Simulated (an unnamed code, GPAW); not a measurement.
## 1T-CaClBr monolayer: dipole along the normal against field, fitted and tested on a withheld row

System: 1T-CaClBr monolayer, 1 Br, 1 Ca and 1 Cl in the cell. Cell as run: a = 4.206, b = 4.206, c = 18.961 Å, angles 90.0, 90.0, 120.0°, 3 atoms.

Method: unnamed-code plane waves; layer without images along its normal, relaxation of atoms and in-plane cell; induced dipole against applied field (GPAW 26.7.0 and the unnamed code). Settings shared by all rows: cutoff 400 eV. The levels nearest the Fermi level on the mesh lie 5.22 eV apart, so the slab is gapped there: the smearing puts the Fermi level inside the gap, and from either face the ionisation energy is the work function plus 2.7 eV. Both are Kohn-Sham levels on the mesh, and semilocal gaps are too small, so the affinity tends to come out too large and the ionisation energy too small. The layer's cell and atoms come from the relaxation; spin-orbit coupling and temperature are left out.

Computed values, one withheld:

| field (V/Å) | dipole along the normal (e·Å) |
| --- | --- |
| -0.2 | ? |
| -0.1 | -0.0087 |
| -0.05 | 0.0077 |
| 0 | 0.0243 |
| 0.05 | 0.0407 |
| 0.1 | 0.0572 |
| 0.2 | 0.0902 |
| 0.3 | 0.1232 |

Fit the rows given and predict the dipole along the normal at field = -0.2 V/Å.

**Law.** In a weak field the induced dipole is proportional to the field, so the points should lie on a straight line whose intercept is the permanent dipole. In symbols, p = c0 + c1 F, with dipole along the normal in e·Å.

**Fit.** Least squares on 7 rows: the means are 0.0714286 for F and 0.0478 for the value; the sums about the means are Sxx = 0.119286 and Sxy = 0.03934. So c1 = Sxy/Sxx = 0.329796 and c0 = 0.0478 − c1 × 0.0714286 = 0.024243.

```
field (V/Å)  computed       fit  computed − fit
       -0.1   -0.0087  -0.00874         0.00004
      -0.05    0.0077   0.00775        -0.00005
          0    0.0243   0.02424         0.00006
       0.05    0.0407   0.04073        -0.00003
        0.1    0.0572   0.05722        -0.00002
        0.2    0.0902   0.09020         0.00000
        0.3    0.1232   0.12318         0.00002
```

The slope, 0.33 e Å²/V, is the response of the cell; times 14.40 eV Å it is a polarisability volume α of 4.75 Å³. Over the cell's area of 15.32 Å², 4πα/A = 3.9 Å, which in a slab model is d (1 − 1/ε).

**Prediction.** At field = -0.2 V/Å the law predicts -0.04172 e·Å. The computed value is -0.0417 e·Å, within one unit of its last digit of the prediction. The row lies beyond the fitted rows, so this is an extrapolation. The miss is of the size of the rounding of the printed values.

Wall times in the study that this comes from, which may hold more runs than are used here (GPAW, whole script, PBE, CaBrCl, 3 atoms, k-mesh 9×9, cutoff 400 eV): 8 runs, 11 to 24 s each, on 1 thread of Intel Xeon 6975P-C (Granite Rapids), shared host.

[Logs are printed without paths, hosts, clocks, repeated set-up lines and the standing remarks that a program may print on its own settings, such as how far it seeks lower states.]

[Hosts, paths, dates, database ids (printed as entryN), source tags and the programs' standing remarks are cut or masked in the printed files.]
